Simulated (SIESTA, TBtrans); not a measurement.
# Transport through 9 atomic layers of AlAs(001), As-terminated, between Fe(100) leads (relaxed at zero bias, lead layers held)

A study of how the conductance of 9 atomic layers of AlAs(001), As-terminated, between Fe(100) leads (relaxed at zero bias, lead layers held) changes with the level of theory. The current runs along the third cell vector; the first and last atoms are layers of the leads.

Method: PBE, numerical atomic orbitals (DZP), PseudoDojo norm-conserving files converted to PSML; other levels are named step by step, in the first sound run; inputs show where later runs differ, in SIESTA 5.4.2 and TBtrans 5.4.2.

## (1) The starting structure

The cell holds 43 atoms: 34 Fe, 5 As and 4 Al. Cell: a = 4.002 Å, b = 4.002 Å, c = 37.515 Å, α = 90.0°, β = 90.0°, γ = 90.0°. Regions: left electrode layer, 12 atoms (12 Fe); scattering region, 19 atoms (10 Fe, 5 As and 4 Al); right electrode layer, 12 atoms (12 Fe). The structure's axis is c.

## (2) Relaxation with the leads held

Contact distances set the coupling to the leads, so they are relaxed before any transport step; the lead layers are held so that they stay copies of the electrode cell.

RELAX.fdf reads:

```
SystemLabel RELAX
NumberOfAtoms 43
NumberOfSpecies 3
%block ChemicalSpeciesLabel
  1 26 Fe
  2 33 As
  3 13 Al
%endblock ChemicalSpeciesLabel
LatticeConstant 1.0 Ang
%block LatticeVectors
  4.002224 0.000000 0.000000
  0.000000 4.002224 0.000000
  0.000000 0.000000 37.514556
%endblock LatticeVectors
AtomicCoordinatesFormat Ang
%block AtomicCoordinatesAndAtomicSpecies
  0.000000 0.000000 0.707500 1
  2.001112 2.001112 0.707500 1
  2.001112 0.000000 2.122500 1
  0.000000 2.001112 2.122500 1
  0.000000 0.000000 3.537500 1
  2.001112 2.001112 3.537500 1
  2.001112 0.000000 4.952500 1
  0.000000 2.001112 4.952500 1
  0.000000 0.000000 6.367500 1
  2.001112 2.001112 6.367500 1
  2.001112 0.000000 7.782500 1
  0.000000 2.001112 7.782500 1
  0.000000 0.000000 9.197500 1
  2.001112 2.001112 9.197500 1
  2.001112 0.000000 10.612500 1
  0.000000 2.001112 10.612500 1
  0.000000 0.000000 12.256778 2
  2.001112 0.000000 13.705028 3
  2.001112 2.001112 15.153278 2
  0.000000 2.001112 16.601528 3
  0.000000 0.000000 18.049778 2
  2.001112 0.000000 19.498028 3
  2.001112 2.001112 20.946278 2
  0.000000 2.001112 22.394528 3
  0.000000 0.000000 23.842778 2
  2.001112 0.000000 25.487056 1
  0.000000 2.001112 25.487056 1
  0.000000 0.000000 26.902056 1
  2.001112 2.001112 26.902056 1
  2.001112 0.000000 28.317056 1
  0.000000 2.001112 28.317056 1
  0.000000 0.000000 29.732056 1
  2.001112 2.001112 29.732056 1
  2.001112 0.000000 31.147056 1
  0.000000 2.001112 31.147056 1
  0.000000 0.000000 32.562056 1
  2.001112 2.001112 32.562056 1
  2.001112 0.000000 33.977056 1
  0.000000 2.001112 33.977056 1
  0.000000 0.000000 35.392056 1
  2.001112 2.001112 35.392056 1
  2.001112 0.000000 36.807056 1
  0.000000 2.001112 36.807056 1
%endblock AtomicCoordinatesAndAtomicSpecies
%block DM.InitSpin
  1 2.50
  2 2.50
  3 2.50
  4 2.50
  5 2.50
  6 2.50
  7 2.50
  8 2.50
  9 2.50
  10 2.50
  11 2.50
  12 2.50
  13 2.50
  14 2.50
  15 2.50
  16 2.50
  26 2.50
  27 2.50
  28 2.50
  29 2.50
  30 2.50
  31 2.50
  32 2.50
  33 2.50
  34 2.50
  35 2.50
  36 2.50
  37 2.50
  38 2.50
  39 2.50
  40 2.50
  41 2.50
  42 2.50
  43 2.50
%endblock DM.InitSpin
XC.Functional GGA
XC.Authors PBE
PAO.BasisSize DZP
PAO.EnergyShift 0.01 Ry
PAO.SplitNorm 0.15
Mesh.Cutoff 200 Ry
ElectronicTemperature 1200 K
Spin polarized
MaxSCFIterations 100
SCF.MustConverge false
SCF.DM.Tolerance 0.001
SCF.H.Tolerance 0.01 eV
SCF.Mixer.Method Pulay
SCF.Mixer.Weight 0.1
SCF.Mixer.History 8
WriteMullikenPop 1
%block kgrid.MonkhorstPack
  3 0 0 0.0
  0 3 0 0.0
  0 0 1 0.0
%endblock kgrid.MonkhorstPack
MD.TypeOfRun Broyden
MD.Steps 14
MD.MaxForceTol 0.1 eV/Ang
MD.MaxDispl 0.15 Ang
Geometry.Must.Converge false
WriteForces true
WriteMDXmol true
%block Geometry.Constraints
  atom [1 -- 12]
  atom [32 -- 43]
%endblock Geometry.Constraints
```

Started as:

```bash
OMP_NUM_THREADS=1 mpirun -n 4 siesta RELAX.fdf > relax.out
```

What it wrote:

```text
[set-up: chosen lines alone; mixer, timer, moment and ruler lines and repeats of a warning are left out throughout]
                           *  WELCOME TO SIESTA  *
reinit: Reading from file RELAX.fdf
reinit: System Label: RELAX
Semicore shell(s) with  8 electrons included in the valence for Fe
Semicore shell(s) with 10 electrons included in the valence for As
%block PAO.Basis                 # Define Basis set
# WARNING: This information might be incomplete!
Fe                    5                    # Species label, number of l-shells
 n=3   0   1                         # n, l, Nzeta
   2.379
   1.000
 n=4   0   2                         # n, l, Nzeta
   6.575      4.796
   1.000      1.000
 n=3   1   1                         # n, l, Nzeta
   2.635
   1.000
 n=4   1   1                         # n, l, Nzeta
   6.575
   1.000
 n=3   2   2                         # n, l, Nzeta
   4.098      2.575
   1.000      1.000
As                    4                    # Species label, number of l-shells
 n=4   0   2                         # n, l, Nzeta
   4.878      3.442
   1.000      1.000
 n=4   1   2                         # n, l, Nzeta
   6.330      4.543
   1.000      1.000
 n=3   2   1                         # n, l, Nzeta
   2.547
   1.000
 n=4   2   1                         # n, l, Nzeta
   6.330
   1.000
Al                    2                    # Species label, number of l-shells
 n=3   0   2                         # n, l, Nzeta
   6.130      4.449
   1.000      1.000
 n=3   1   2 P   1                   # n, l, Nzeta, Polarization, NzetaPol
   7.969      5.883
   1.000      1.000
%endblock PAO.Basis
siesta: System type = bulk
initatomlists: Number of atoms, orbitals, and projectors:     43   788   774
redata: Spin configuration                          = collinear
redata: Mesh Cutoff                                 =   200.0000 Ry
redata: Max. number of SCF Iter                     =      100
Total number of electrons:   631.000000
siesta: k-grid: Number of k-points = 5
  [ 1 -- 12 ]
  [ 32 -- 43 ]
                        Begin Broyden opt. move =      0
Attempting to read DM from file... Failed...
InitMesh: MESH = 36 x 36 x 320 = 414720
InitMesh: Mesh cutoff (required, used) =   200.000   201.095 Ry
[...]
iscf     Eharris(eV)        E_KS(eV)     FreeEng(eV)     dDmax    Ef(eV) dHmax(eV)
   scf:    1  -129938.969674  -130423.239398  -130424.572207  0.591900 -2.243506 53.042829
   scf:    2   -67315.462347  -110001.481541  -110003.325664  0.553126 -4.391892991.126293
   scf:    3   -89128.044070  -123566.837321  -123568.709913  0.773024 -3.147545624.257582
   scf:    4  -130912.360863  -130206.922287  -130208.214194  0.559871 -3.104204 96.052193
   scf:    5  -130484.824241  -130509.399484  -130510.595126  0.282413 -3.190723 60.219720
   scf:    6  -130499.267990  -130550.294423  -130551.487371  0.098758 -3.203486 32.826856
   scf:    7  -130467.045819  -130552.848902  -130553.966603  0.281208 -3.612911 40.718753
   scf:    8  -130501.439929  -130559.211004  -130560.335950  0.102085 -3.846316 40.099614
   scf:    9  -130598.302631  -130593.125670  -130594.292210  0.086156 -4.054999 17.064220
   scf:   10  -130595.976938  -130602.309905  -130603.531279  0.085923 -4.184612  4.741113
   scf:   11  -130599.717603  -130603.688688  -130604.881344  0.072779 -4.273600  9.900553
   scf:   12  -130568.327268  -130595.682202  -130596.863696  0.039135 -4.305217 21.463406
[... 114 or more further cycles, with the geometry moves between them ...]
   scf:    2   298360.220596    12264.847893    12263.593009  0.871660 -2.654329**********
   scf:    3  -131101.736645  -130597.195448  -130598.336310  0.866899 -4.275265 20.141474
   scf:    4  -130608.589131  -130605.113018  -130606.243573  0.028123 -4.282136  6.808512
   scf:    5  -130605.084404  -130605.924773  -130607.066177  0.029877 -4.273146  5.183910
   scf:    6  -130606.475115  -130606.396910  -130607.538307  0.006491 -4.270296  2.012258
   scf:    7  -130606.543902  -130606.518207  -130607.656069  0.006730 -4.270121  0.713176
   scf:    8  -130606.530567  -130606.527222  -130607.664376  0.001667 -4.269885  0.247452
   scf:    9  -130606.529248  -130606.528486  -130607.665380  0.000646 -4.269659  0.145547
   scf:   10  -130606.528890  -130606.528998  -130607.665898  0.000346 -4.269016  0.079536
   scf:   11  -130606.527593  -130606.528636  -130607.665759  0.000451 -4.268870  0.100858
   scf:   12  -130606.529175  -130606.529033  -130607.666021  0.000259 -4.268925  0.015794
   scf:   13  -130606.529111  -130606.529074  -130607.666026  0.000100 -4.268942  0.004764
SCF Convergence by DM+H criterion
max |DM_out - DM_in|         :     0.0000998556
max |H_out - H_in|      (eV) :     0.0047641460
SCF cycle converged after 13 iterations
[...]
siesta: E_KS(eV) =          -130606.5291
[...]
Max    0.084061    constrained
[...]
[... cut ...]
[...]
outcoor: Relaxed atomic coordinates (Ang):
[...]
siesta: Final energy (eV):
siesta:  Band Struct. =  -21973.288645
siesta:       Kinetic =   63809.499975
siesta:       Hartree =  382770.597913
siesta:         Edftu =       0.000000
siesta:       Eso     =       0.000000
siesta:    Ext. field =       0.000000
siesta:         Exch. =  -18741.691223
siesta:         Corr. =   -1072.621392
siesta:     Bulk bias =       0.000000
siesta:   Exch.-corr. =  -19814.312615
siesta:  Ion-electron = -832492.070270
siesta:       Ion-ion =  275119.755923
siesta:       Ekinion =       0.000000
siesta: D3 dispersion =       0.000000
siesta:         Total = -130606.529074
siesta:         Fermi =      -4.268942
[...]
WARNING: BASIS_ENTHALPY and BASIS_HARRIS_ENTHALPY files are deprecated. They will be removed in future releases.
[...]
Job completed
Job completed
```

Wall time 32 min (4 MPI ranks of Intel Xeon Platinum 8175M at 2.50GHz (Skylake/Cascade Lake), shared host); peak memory 1.3 GiB.

Step by step:

```
step  energy less that of the first step (eV)
   1                                   0.0000
   2                                  -0.0234
   3                                  -0.0617
```

The atoms that moved most (Å):

```
atom     dx     dy      dz  length
As25  0.000  0.000   0.045   0.045
As17  0.000  0.000  -0.044   0.044
Fe16  0.000  0.000   0.042   0.042
Fe26  0.000  0.000  -0.042   0.042
Al18  0.000  0.000   0.016   0.016
Al24  0.000  0.000  -0.016   0.016
Fe14  0.000  0.000  -0.010   0.010
Fe29  0.000  0.000   0.010   0.010
```

Numbers from this step:

```
free energy                            : -130607.6660 eV
Fermi energy                           : -4.269 eV
orbitals                               : 788
largest force component on a free atom : 0.08406 eV/Å
geometry steps                         : 4
```

Mulliken moment by element, in μB:

```
element  atoms   mean  spread (r.m.s.)  least  largest
     Fe     34   2.31             0.15   2.21     2.71
     As      5  -0.04             0.05  -0.09     0.01
     Al      4   0.02             0.01   0.01     0.03
```

The atoms farthest from the mean of their element:

```
atom        x, y, z (Å)  Mulliken moment (μB)
Fe15  2.00, 0.00, 10.61                  2.71
Fe27  0.00, 2.00, 25.49                  2.71
Fe16  0.00, 2.00, 10.65                  2.65
Fe26  2.00, 0.00, 25.44                  2.65
Fe29  2.00, 2.00, 26.91                  2.44
Fe14   2.00, 2.00, 9.19                  2.43
 Fe8   0.00, 2.00, 4.95                  2.21
Fe34  2.00, 0.00, 31.15                  2.21
```

The path lists 3 of the run's 4 geometries; the energy of the last one is missing from the table. From the first geometry to the last the energy changes by -0.0634 eV.

## (3) The electrode

This step: PBE, numerical atomic orbitals (DZP), PseudoDojo norm-conserving files converted to PSML; periodic bulk run (SIESTA 5.4.2).

System of this step: principal layer of the lead. The cell holds 12 atoms: 12 Fe. Its edges and angles: a = 4.002 Å, b = 4.002 Å, c = 8.490 Å, α = 90.0°, β = 90.0°, γ = 90.0°. The structure's axis is c.

The half-infinite leads enter through self-energies, which come from the Hamiltonian of one bulk principal layer. This run also gives the lead's Fermi level, to which the junction is matched.

ELEC.fdf reads:

```
SystemLabel ELEC
NumberOfAtoms 12
NumberOfSpecies 3
%block ChemicalSpeciesLabel
  1 26 Fe
  2 33 As
  3 13 Al
%endblock ChemicalSpeciesLabel
LatticeConstant 1.0 Ang
%block LatticeVectors
  4.002224 0.000000 0.000000
  0.000000 4.002224 0.000000
  0.000000 0.000000 8.490000
%endblock LatticeVectors
AtomicCoordinatesFormat Ang
%block AtomicCoordinatesAndAtomicSpecies
  0.000000 0.000000 0.707500 1
  2.001112 2.001112 0.707500 1
  2.001112 0.000000 2.122500 1
  0.000000 2.001112 2.122500 1
  0.000000 0.000000 3.537500 1
  2.001112 2.001112 3.537500 1
  2.001112 0.000000 4.952500 1
  0.000000 2.001112 4.952500 1
  0.000000 0.000000 6.367500 1
  2.001112 2.001112 6.367500 1
  2.001112 0.000000 7.782500 1
  0.000000 2.001112 7.782500 1
%endblock AtomicCoordinatesAndAtomicSpecies
%block DM.InitSpin
  1 2.50
  2 2.50
  3 2.50
  4 2.50
  5 2.50
  6 2.50
  7 2.50
  8 2.50
  9 2.50
  10 2.50
  11 2.50
  12 2.50
%endblock DM.InitSpin
XC.Functional GGA
XC.Authors PBE
PAO.BasisSize DZP
PAO.EnergyShift 0.01 Ry
PAO.SplitNorm 0.15
Mesh.Cutoff 300 Ry
ElectronicTemperature 300 K
Spin polarized
MaxSCFIterations 200
SCF.MustConverge true
SCF.DM.Tolerance 0.0001
SCF.H.Tolerance 0.001 eV
SCF.Mixer.Method Pulay
SCF.Mixer.Weight 0.05
SCF.Mixer.History 10
WriteMullikenPop 1
%block kgrid.MonkhorstPack
  6 0 0 0.0
  0 6 0 0.0
  0 0 12 0.0
%endblock kgrid.MonkhorstPack
Diag.ParallelOverK true
TS.HS.Save true
TS.DE.Save true
```

Started as:

```bash
OMP_NUM_THREADS=1 mpirun -n 4 siesta ELEC.fdf > periodic.lead.out
```

What it wrote:

```text
[set-up: chosen lines alone; mixer, timer, moment and ruler lines and repeats of a warning are left out throughout]
                           *  WELCOME TO SIESTA  *
reinit: Reading from file ELEC.fdf
reinit: System Label: ELEC
Semicore shell(s) with  8 electrons included in the valence for Fe
Semicore shell(s) with 10 electrons included in the valence for As
%block PAO.Basis                 # Define Basis set
# WARNING: This information might be incomplete!
Fe                    5                    # Species label, number of l-shells
 n=3   0   1                         # n, l, Nzeta
   2.379
   1.000
 n=4   0   2                         # n, l, Nzeta
   6.575      4.796
   1.000      1.000
 n=3   1   1                         # n, l, Nzeta
   2.635
   1.000
 n=4   1   1                         # n, l, Nzeta
   6.575
   1.000
 n=3   2   2                         # n, l, Nzeta
   4.098      2.575
   1.000      1.000
As                    4                    # Species label, number of l-shells
 n=4   0   2                         # n, l, Nzeta
   4.878      3.442
   1.000      1.000
 n=4   1   2                         # n, l, Nzeta
   6.330      4.543
   1.000      1.000
 n=3   2   1                         # n, l, Nzeta
   2.547
   1.000
 n=4   2   1                         # n, l, Nzeta
   6.330
   1.000
Al                    2                    # Species label, number of l-shells
 n=3   0   2                         # n, l, Nzeta
   6.130      4.449
   1.000      1.000
 n=3   1   2 P   1                   # n, l, Nzeta, Polarization, NzetaPol
   7.969      5.883
   1.000      1.000
%endblock PAO.Basis
siesta: System type = bulk
initatomlists: Number of atoms, orbitals, and projectors:     12   228   216
redata: Spin configuration                          = collinear
redata: Mesh Cutoff                                 =   300.0000 Ry
redata: Max. number of SCF Iter                     =      200
Total number of electrons:   192.000000
siesta: k-grid: Number of k-points = 240
Attempting to read DM from file... Failed...
InitMesh: MESH = 48 x 48 x 90 = 207360
InitMesh: Mesh cutoff (required, used) =   300.000   310.579 Ry
[...]
iscf     Eharris(eV)        E_KS(eV)     FreeEng(eV)     dDmax    Ef(eV) dHmax(eV)
   scf:    1   -40762.544080   -40880.024377   -40880.044631  0.476483 -2.216763 11.382260
   scf:    2   -40898.019531   -40889.247232   -40889.270208  0.043754 -2.578233  9.795123
   scf:    3   -40921.510044   -40915.604596   -40915.634111  0.238028 -4.828814  0.719027
   scf:    4   -40915.301883   -40915.642905   -40915.673282  0.023553 -4.565821  0.839085
   scf:    5   -40916.151917   -40915.890375   -40915.919461  0.038022 -4.657958  0.258410
   scf:    6   -40915.930460   -40915.914715   -40915.943966  0.004598 -4.704179  0.086423
   scf:    7   -40915.912723   -40915.917021   -40915.946483  0.008987 -4.748558  0.094938
   scf:    8   -40915.920448   -40915.919674   -40915.948928  0.001899 -4.727437  0.006087
   scf:    9   -40915.919743   -40915.919716   -40915.948948  0.000380 -4.728414  0.003352
   scf:   10   -40915.919712   -40915.919714   -40915.948948  0.000016 -4.728456  0.003480
   scf:   11   -40915.919715   -40915.919715   -40915.948948  0.000006 -4.728463  0.003480
   scf:   12   -40915.919752   -40915.919735   -40915.948951  0.000126 -4.727093  0.000810
mix: Pulay -- inversion failed, > SVD [rank/size] 6 / 9
   scf:   13   -40915.919733   -40915.919734   -40915.948951  0.000009 -4.727110  0.000733
SCF Convergence by DM+H criterion
max |DM_out - DM_in|         :     0.0000090336
max |H_out - H_in|      (eV) :     0.0007334334
SCF cycle converged after 13 iterations
[...]
siesta: E_KS(eV) =           -40915.9197
[...]
Max    0.000000    constrained
[...]
siesta: Final energy (eV):
siesta:  Band Struct. =   -6998.887471
siesta:       Kinetic =   18810.430166
siesta:       Hartree =    9997.167200
siesta:         Edftu =       0.000000
siesta:       Eso     =       0.000000
siesta:    Ext. field =       0.000000
siesta:         Exch. =   -5493.551745
siesta:         Corr. =    -315.207046
siesta:     Bulk bias =       0.000000
siesta:   Exch.-corr. =   -5808.758791
siesta:  Ion-electron =  -39971.668658
siesta:       Ion-ion =  -23943.089651
siesta:       Ekinion =       0.000000
siesta: D3 dispersion =       0.000000
siesta:         Total =  -40915.919734
siesta:         Fermi =      -4.727110
[...]
WARNING: BASIS_ENTHALPY and BASIS_HARRIS_ENTHALPY files are deprecated. They will be removed in future releases.
[...]
Mulliken Atomic Populations:
Atom #   charge [q] valence [e]      Sz [e]  Species
     1    -0.000000   16.000000    2.223468  Fe
     2    -0.000000   16.000000    2.223468  Fe
     3    -0.000000   16.000000    2.223468  Fe
     4    -0.000000   16.000000    2.223468  Fe
     5    -0.000000   16.000000    2.223468  Fe
     6    -0.000000   16.000000    2.223468  Fe
     7     0.000000   16.000000    2.223468  Fe
     8     0.000000   16.000000    2.223468  Fe
     9     0.000000   16.000000    2.223468  Fe
    10     0.000000   16.000000    2.223468  Fe
    11     0.000000   16.000000    2.223468  Fe
    12     0.000000   16.000000    2.223468  Fe
-------------------------------------------
 Total    -0.000000               26.681613
[...]
Job completed
Job completed
```

Elapsed: 3.1 min, on 4 MPI ranks; peak memory 0.99 GiB.

This step gave:

| Quantity | Value |
| --- | --- |
| free energy | -40915.9490 eV |
| Fermi energy | -4.727 eV |
| orbitals | 228 |
| largest coupling past the next principal layer | 0 eV |

Mulliken moment by atom:

```
atom  Mulliken moment (μB)
 Fe1                  2.22
 Fe2                  2.22
 Fe3                  2.22
 Fe4                  2.22
 Fe5                  2.22
 Fe6                  2.22
 Fe7                  2.22
 Fe8                  2.22
 Fe9                  2.22
Fe10                  2.22
Fe11                  2.22
Fe12                  2.22
```

SIESTA lists orbital radii in bohr. The longest on the lead's atoms, 6.58 bohr, is 3.48 Å, so two such orbitals overlap up to 6.96 Å; the nearest atoms of layers two apart are 10.11 Å apart. The projectors of the pseudopotentials let the Hamiltonian reach a little farther than the overlap.

A principal layer may touch only the next one. The stored Hamiltonian has no element past the next layer.

(Continued in part 2 of 4.)

[Logs are printed without paths, hosts, clocks, repeated set-up lines and the standing remarks that a program may print on its own settings, such as how far it seeks lower states.]

[Hosts, paths, dates, database ids (printed as entryN), source tags and the programs' standing remarks are cut or masked in the printed files.]

[The hand estimate by Mott's formula is printed only where it lies within 25 % of the full integral.]
